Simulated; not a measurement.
# 1T-TaSe2 monolayer in a perpendicular field

Wanted: the out-of-plane response of the 1T-TaSe2 monolayer. A positive field points along +c.

Method: plane-wave DFT, PBE-D3(BJ), built-in PAW.

Report form: the programs' logs are mostly left out.

## (1) Starting point

The cell holds 3 atoms: 2 Se and 1 Ta. Cell: a = 3.470 Å, b = 3.470 Å, c = 38.568 Å, α = 90.0°, β = 90.0°, γ = 120.0°. Vacuum lies along c.

## (2) Relaxing the slab

The starting cell is a guess, so the in-plane lattice and the atoms are relaxed first, with the slab cut off from its images along the normal.

input.yaml reads:

```yaml
crystal:
  lattice:
    - [3.47, 0.0, 0.0]
    - [-1.735, 3.0051081511, 0.0]
    - [0.0, 0.0, 38.5676871793]
  atoms:
    - { symbol: Se, position: [0.6666666667, 0.3333333333, 0.4511548727] }
    - { symbol: Ta, position: [0.0, 0.0, 0.5], spin: 1.0 }
    - { symbol: Se, position: [0.3333333333, 0.6666666667, 0.5488451273] }
  periodic: [true, true, false]
magnetization:
  spin_polarized: true
kpoints:
  mp_grid: { grid: [12, 12, 1] }
hamiltonian:
  xc: pbe
  dispersion: d3bj
scf:
  occupations: { method: fermi_dirac, width: 0.05 }
  convergence: { dr2_threshold: 1.0e-09 }
relax:
  f_tol: 0.004
  max_steps: 90
  cell: {}
output:
  write_potential: true
  write_density: true
  volumetric_format: npy
```

Launch:

```sh
$ dft run input.yaml --threads 2 --pin off --max-ram 3072MiB --backend cpu --events-out ev --progress --plain --runs-dir out
```

Elapsed: 61 s, on 2 threads of Arm Neoverse V2, shared host; peak memory 0.82 GiB; 2 min of CPU time.

The steps of the relaxation:

| step | energy less that of the first step (eV) | largest force component (eV/Å) | volume (Å³) |
| --- | --- | --- | --- |
| 1 | 0.0000 | 2.3694 | 402.17 |
| 2 | -0.5863 | 0.2781 | 398.01 |
| 3 | -0.5917 | 0.0833 | 398.24 |
| 4 | -0.5923 | 0.0018 | 398.75 |
| 5* | -0.5922 | 0.0018 | 398.75 |

Relaxation steps marked * repeat the geometry before them on a plane-wave basis chosen anew for their cell, so energy and pressure can jump there.

Forces are held to the 12 operations that the run works with; a distortion that breaks them can't arise in this run.

| cell as run | before | after | change |
| --- | --- | --- | --- |
| a (Å) | 3.470 | 3.455 | -0.4 % |
| b (Å) | 3.470 | 3.455 | -0.4 % |

The atoms that moved most (Å, along periodic axes as changes of fractional coordinates times the final cell, across vacuum about the mean position):

| atom | dx | dy | dz | length |
| --- | --- | --- | --- | --- |
| Se3 | 0.000 | 0.000 | -0.219 | 0.219 |
| Se1 | 0.000 | 0.000 | 0.219 | 0.219 |

The relaxed structure:

```xyz
3
Lattice="3.4552 0.0000 0.0000 -1.7276 2.9923 0.0000 0.0000 0.0000 38.5677" Properties=species:S:1:pos:R:3
Se    1.7276    0.9974   17.6189
Ta    0.0000    0.0000   19.2838
Se    0.0000    1.9949   20.9488
```

Numbers from this step:

```yaml
energy_at_zero_smearing: -20873.7202 eV
```

The lattice constant a goes from 3.470 to 3.455 Å.

## (3) Atoms held, field 0, start network

A sawtooth potential applies the field, turning back in the middle of the vacuum. With the dipole correction the typed value is the field outside the slab. The induced dipole is small, so the SCF threshold is tight.

The cell differs from the one that the last finished run ended in (c 38.568 → 21.330 Å).

input.yaml reads:

```yaml
crystal:
  lattice:
    - [3.4551884656, 0.0, 0.0]
    - [-1.7275942328, 2.9922809861, 0.0]
    - [0.0, 0.0, 21.3298455952]
  atoms:
    - { symbol: Se, position: [0.6666666667, 0.3333333333, 0.4219439827] }
    - { symbol: Ta, position: [0.0, 0.0, 0.5] }
    - { symbol: Se, position: [0.3333333333, 0.6666666667, 0.5780560173] }
kpoints:
  mp_grid: { grid: [18, 18, 1] }
  band_path:
    path: [[0, 0, 0], [0.5, 0, 0], [0.33333333, 0.33333333, 0], [0, 0, 0]]
    npoints: 16
hamiltonian:
  xc: pbe
  dispersion: d3bj
scf:
  occupations: { method: fermi_dirac, width: 0.02585 }
  convergence: { dr2_threshold: 1.0e-10 }
efield:
  axis: 3
  dipole_correction: true
  ramp_position: 0.97
  ramp_width: 0.06
  amplitude: 0
output:
  dos: { projected: true, e_range: [-6, 5] }
  write_potential: true
  write_density: true
  volumetric_format: npy
  elf: true
```

Elapsed: 13 s, on 2 threads; peak memory 0.55 GiB; 26 s of CPU time.

This step gave:

```
energy at zero smearing   : -20873.7197 eV
work function, upper face : 4.637 eV
dipole along the normal   : -6.39e-9 e·Å
```

Running mean over a fixed 2.5 Å (it still follows the layers) of the planar mean; the ramp of the sawtooth is left out. The electron's electrostatic potential energy less the Fermi level by z:

| z (Å) | electron's electrostatic potential energy less the Fermi level (eV) |
| --- | --- |
| 3.0 | 4.64 |
| 3.5 | 4.64 |
| 4.0 | 4.64 |
| 4.5 | 4.64 |
| 5.0 | 4.64 |
| 5.5 | 4.63 |
| 6.0 | 4.60 |
| 6.5 | 4.49 |
| 7.0 | 3.92 |
| 7.5 | 2.46 |
| 8.0 | 0.686 |
| 8.5 | -1.29 |
| 9.0 | -3.70 |
| 9.5 | -6.93 |
| 10.0 | -8.83 |
| 10.5 | -9.28 |
| 11.0 | -9.20 |
| 11.5 | -8.41 |
| 12.0 | -5.85 |
| 12.5 | -2.77 |
| 13.0 | -0.592 |
| 13.5 | 1.31 |
| 14.0 | 3.02 |
| 14.5 | 4.22 |
| 15.0 | 4.55 |
| 15.5 | 4.62 |
| 16.0 | 4.63 |
| 16.5 | 4.64 |
| 17.0 | 4.64 |
| 17.5 | 4.64 |
| 18.0 | 4.64 |

The density of states has structure finer than the step of the table below, so its rows give means over 0.2 eV, whole bins alone (the curve runs from -6 to 1.99 eV). Peaks (eV: height): -4.79: 18.9, -4.15: 5.10, -3.99: 6.19, -3.55: 6.22, -2.94: 5.71, -2.64: 10.0, 0.09: 4.81.

Table of density of states by energy, zero at the Fermi level; means over each step:

| energy (eV) | density of states (states/eV a cell) |
| --- | --- |
| -5.8 | 1.44 |
| -5.6 | 1.77 |
| -5.4 | 1.64 |
| -5.2 | 1.72 |
| -5.0 | 0.913 |
| -4.8 | 7.02 |
| -4.6 | 1.84 |
| -4.4 | 0.977 |
| -4.2 | 2.15 |
| -4.0 | 4.12 |
| -3.8 | 2.19 |
| -3.6 | 3.18 |
| -3.4 | 3.81 |
| -3.2 | 3.11 |
| -3.0 | 3.73 |
| -2.8 | 2.52 |
| -2.6 | 4.18 |
| -2.4 | 2.20 |
| -2.2 | 2.16 |
| -2.0 | 2.32 |
| -1.8 | 1.58 |
| -1.6 | 1.61 |
| -1.4 | 0.955 |
| -1.2 | 0.532 |
| -1.0 | 0.740 |
| -0.8 | 0.955 |
| -0.6 | 1.05 |
| -0.4 | 1.13 |
| -0.2 | 1.30 |
| 0.0 | 2.29 |
| 0.2 | 1.30 |
| 0.4 | 0.872 |
| 0.6 | 1.11 |
| 0.8 | 1.09 |
| 1.0 | 2.76 |
| 1.2 | 1.99 |
| 1.4 | 1.84 |
| 1.6 | 1.82 |
| 1.8 | 1.77 |

Projected DOS per atom over height of the atomic layer and energy from the Fermi level. Layers: Se Ta Se from below.

Values in states/eV, 22 rows by 3 columns, each cell a mean:
```
0.19 1.40 0.19
0.25 1.25 0.25
0.44 1.41 0.44
0.20 0.68 0.20
0.14 0.60 0.14
0.27 1.37 0.27
0.22 0.71 0.22
0.20 0.57 0.20
0.16 0.30 0.16
0.45 0.26 0.45
0.70 0.29 0.70
0.92 0.37 0.92
1.33 0.53 1.33
1.02 1.09 1.02
1.08 1.14 1.08
0.96 0.78 0.96
1.26 1.19 1.26
0.38 0.38 0.38
1.56 0.89 1.56
0.48 0.46 0.48
0.58 0.60 0.58
0.45 0.51 0.45
```
Columns: height of the atomic layer (Å) from 9 to 12.3; rows upwards: energy from the Fermi level (eV) from -5.96 to 1.96.

Electronic bands along the path, in eV, zero at the Fermi level:

| point | band 19 | band 20 | band 21 | band 22 | band 23 | band 24 | band 25 | band 26 |
| --- | --- | --- | --- | --- | --- | --- | --- | --- |
| Γ | -3.02 | -2.52 | 0.00 | 0.00 | 0.08 | 0.24 | 0.24 | 3.82 |
| halfway | -3.75 | -2.89 | -2.00 | -1.43 | -0.54 | 1.44 | 1.69 | 3.17 |
| M | -4.05 | -3.24 | -2.64 | -1.42 | -1.14 | 2.33 | 2.84 | 4.07 |
| halfway | -3.87 | -3.52 | -3.22 | -2.72 | 0.13 | 2.10 | 2.40 | 3.52 |
| K | -4.88 | -3.36 | -3.36 | -3.36 | 1.47 | 1.47 | 1.49 | 4.06 |
| halfway | -4.09 | -2.83 | -2.82 | -1.83 | 0.27 | 0.82 | 2.15 | 3.13 |
| Γ | -3.02 | -2.52 | 0.00 | 0.00 | 0.08 | 0.24 | 0.24 | 3.82 |

Electrostatic potential energy in the ca plane at fractional y = 0.000, with atoms of Ta within 0.2 Å of it. With pseudopotentials it is smooth inside the atoms' cores, unlike the true potential.

Ten even steps from '0' (-35 eV) to '9' (5 eV), each cell a mean:
```
99999999999999999999972000058999999999999999
99999999999999999999985100378999999999999999
99999999999999999998887655788889999999999999
99999999999999999987788888887789999999999999
99999999999999999987678888887678999999999999
99999999999999999988788777888789999999999999
99999999999999999999886423578899999999999999
99999999999999999999973000168999999999999999
99999999999999999999871000048999999999999999
```
Columns run along c (16.0 Å, from fractional 0.09 to 0.84 of the cell; values clipped at the 3rd and 97th percentile), rows up along a (3.5 Å). Atoms in or near the plane, at fractional coordinates: Ta at (0.50, 0.00).

ELF in the ca plane at fractional y = 0.000, with atoms of Ta within 0.2 Å of it. It is the smooth field of the valence electrons, not physical close to the nuclei.

Ten even steps from '0' (0.00) to '9' (0.74), each cell a mean:
```
00000000000000000012226957832210000000000000
00000000000000000235543798535542100000000000
00000000000000013578874222368886420000000000
00000000000000136899997433689999742000000000
00000000000000137999998544789999852000000000
00000000000000025799986322489998631000000000
00000000000000001357763455347764210000000000
00000000000000000013324989723321000000000000
00000000000000000001216824932210000000000000
```
Columns run along c (16.0 Å, from fractional 0.09 to 0.84 of the cell), rows up along a (3.5 Å). Atoms in or near the plane, at fractional coordinates: Ta at (0.50, 0.00).

Valence density in the ca plane at fractional y = 0.000, with atoms of Ta within 0.2 Å of it. It is the smooth field of the valence electrons, not physical close to the nuclei.

Values in e/Å³, 5 rows by 16 columns, each cell a mean:
```
0.0 0.0 0.0 0.0 0.0 0.0 0.1 0.2 2.4 2.4 0.2 0.1 0.0 0.0 0.0 0.0
0.0 0.0 0.0 0.0 0.0 0.0 0.1 0.3 0.4 0.4 0.3 0.1 0.0 0.0 0.0 0.0
0.0 0.0 0.0 0.0 0.0 0.0 0.2 0.4 0.2 0.2 0.4 0.2 0.0 0.0 0.0 0.0
0.0 0.0 0.0 0.0 0.0 0.0 0.1 0.3 0.7 0.7 0.3 0.1 0.0 0.0 0.0 0.0
0.0 0.0 0.0 0.0 0.0 0.0 0.0 0.2 2.8 2.8 0.2 0.0 0.0 0.0 0.0 0.0
```
Columns run along c (16.0 Å, from fractional 0.09 to 0.84 of the cell), rows up along a (3.5 Å). Atoms in or near the plane, at fractional coordinates: Ta at (0.50, 0.00).

The work function of the upper face is 4.64 eV.

## (4) Single point, field 0.1 V/Å

input.yaml, as its differences from that of step 3:

```diff
@@ -23,7 +23,6 @@
   dipole_correction: true
-  ramp_position: 0.97
-  ramp_width: 0.06
-  amplitude: 0
+  ramp_position: 0.9484
+  ramp_width: 0.1031
+  amplitude: 0.1
 output:
-  dos: { projected: true, e_range: [-6, 5] }
   write_potential: true
@@ -31,2 +30 @@
   volumetric_format: npy
-  elf: true
```

It took 15 s on 2 threads; peak memory 0.54 GiB; 29 s of CPU time.

The dipole is 0.0315 e·Å.

## (5) Atoms held, field -0.1 V/Å

input.yaml, as its differences from that of step 4:

```diff
@@ -25,3 +25,3 @@
   ramp_width: 0.1031
-  amplitude: 0.1
+  amplitude: -0.1
 output:
```

The job ended after 15 s (2 threads; peak memory 0.54 GiB).

The dipole is -0.0315 e·Å.

## (6) Response, atoms held

This step: plane-wave DFT, PBE-D3(BJ), built-in PAW; response to a field along the normal, atoms held.

The dipoles give the slope, and the difference of two potentials shows where the field is screened.

This step gave:

```
equivalent conductor thickness p/(ε₀AE) : 5.520 Å
distance between the outer atoms        : 3.330 Å
```

Table of dipole of the cell by applied field:

| applied field (V/Å) | dipole of the cell (e·Å) |
| --- | --- |
| -0.1000 | -0.0315 |
| 0.0000 | 0 |
| 0.1000 | 0.0315 |

Local field over the applied field, running mean. From the potentials at -0.1 and 0.1 V/Å; running mean over 2.5 Å. The local field over applied field by z:

z (Å), local field over applied field and a bar:
```
      4.5      0.999 ##############################
      5.0      0.996 ##############################
      5.5      0.987 ##############################
      6.0      0.964 #############################
      6.5      0.908 ###########################
      7.0      0.795 ########################
      7.5      0.633 ###################
      8.0      0.455 #############
      8.5      0.281 ########
      9.0      0.141 ###
      9.5      0.071 #
     10.0      0.050 
     10.5      0.037 
     11.0      0.041 
     11.5      0.055 #
     12.0      0.087 ##
     12.5      0.182 #####
     13.0      0.338 #########
     13.5      0.516 ###############
     14.0      0.691 ####################
     14.5      0.841 #########################
     15.0      0.932 ############################
     15.5      0.974 #############################
     16.0      0.991 ##############################
     16.5      0.997 ##############################
     17.0      0.999 ##############################
```

Electrons, planar mean, per unit field. The induced electron density by z:

z (Å), induced electron density (e/Å³ per V/Å) and a bar from the least value:
```
     4.15    0.00000 ###############
     4.44    0.00001 ###############
     4.89    0.00001 ###############
     5.18    0.00003 ###############
     5.63    0.00008 ###############
     5.92    0.00014 ################
     6.22    0.00026 ################
     6.67    0.00063 ##################
     6.96    0.00109 ###################
     7.26    0.00181 ######################
     7.70    0.00323 ############################
     8.00    0.00370 ##############################
     8.44    0.00211 ########################
     8.74    0.00095 ###################
     9.04    0.00061 #################
     9.48    0.00064 ##################
     9.78   -0.00016 ##############
    10.07   -0.00093 ###########
    10.52   -0.00036 ##############
    10.81    0.00036 ################
    11.26    0.00093 ###################
    11.55    0.00016 ################
    11.85   -0.00064 ############
    12.29   -0.00061 #############
    12.59   -0.00095 ###########
    12.89   -0.00211 ######
    13.33   -0.00370 
    13.63   -0.00323 ##
    14.07   -0.00181 ########
    14.37   -0.00109 ###########
    14.66   -0.00063 ############
    15.11   -0.00026 ##############
    15.40   -0.00014 ##############
    15.70   -0.00008 ###############
    16.15   -0.00003 ###############
    16.44   -0.00001 ###############
    16.89   -0.00001 ###############
    17.18    0.00000 ###############
```

By hand: between -0.1 and 0.1 V/Å the dipole changes by 0.06308 e·Å, a slope of 0.3154 e·Å²/V. A perfect conductor of thickness t has p = ε₀AEt, so t = 180.95 × 0.3154 / 10.339 = 5.52 Å (e/ε₀ = 180.95 V·Å, A in Å²).

The induced dipole is that of a conductor 5.52 Å thick.

## (7) Summary of results

```json
{
 "gap without field": "none",
 "work function, upper face": "4.64 eV",
 "equivalent conductor thickness, atoms held": "5.52 Å"
}
```

In words: The induced dipole equals that of a perfect conductor 5.52 Å thick, while the outer atoms lie 3.33 Å apart. There is no gap over 0.03 eV, with or without the field. The first relaxation ran with spin and lost its moment, and the later runs have none; other magnetic states were not tried. Spin-orbit coupling is left out, which matters for the bands of elements this heavy.

[Logs are printed without paths, hosts, clocks, repeated set-up lines and the standing remarks that a program may print on its own settings, such as how far it seeks lower states.]

[Hosts, paths, dates, database ids (printed as entryN), source tags and the programs' standing remarks are cut or masked in the printed files.]

[Maps of the electrostatic potential energy from the program leave out the sawtooth potential of an applied field or a dipole correction, so their vacuum need not be flat; planar profiles and work functions include it.]

[The density of states shown here was stored with 400 of the rows of the run's finer table, so its peaks can read low, often by over a quarter, or be missed, and its means over a window can be off by a tenth or more.]
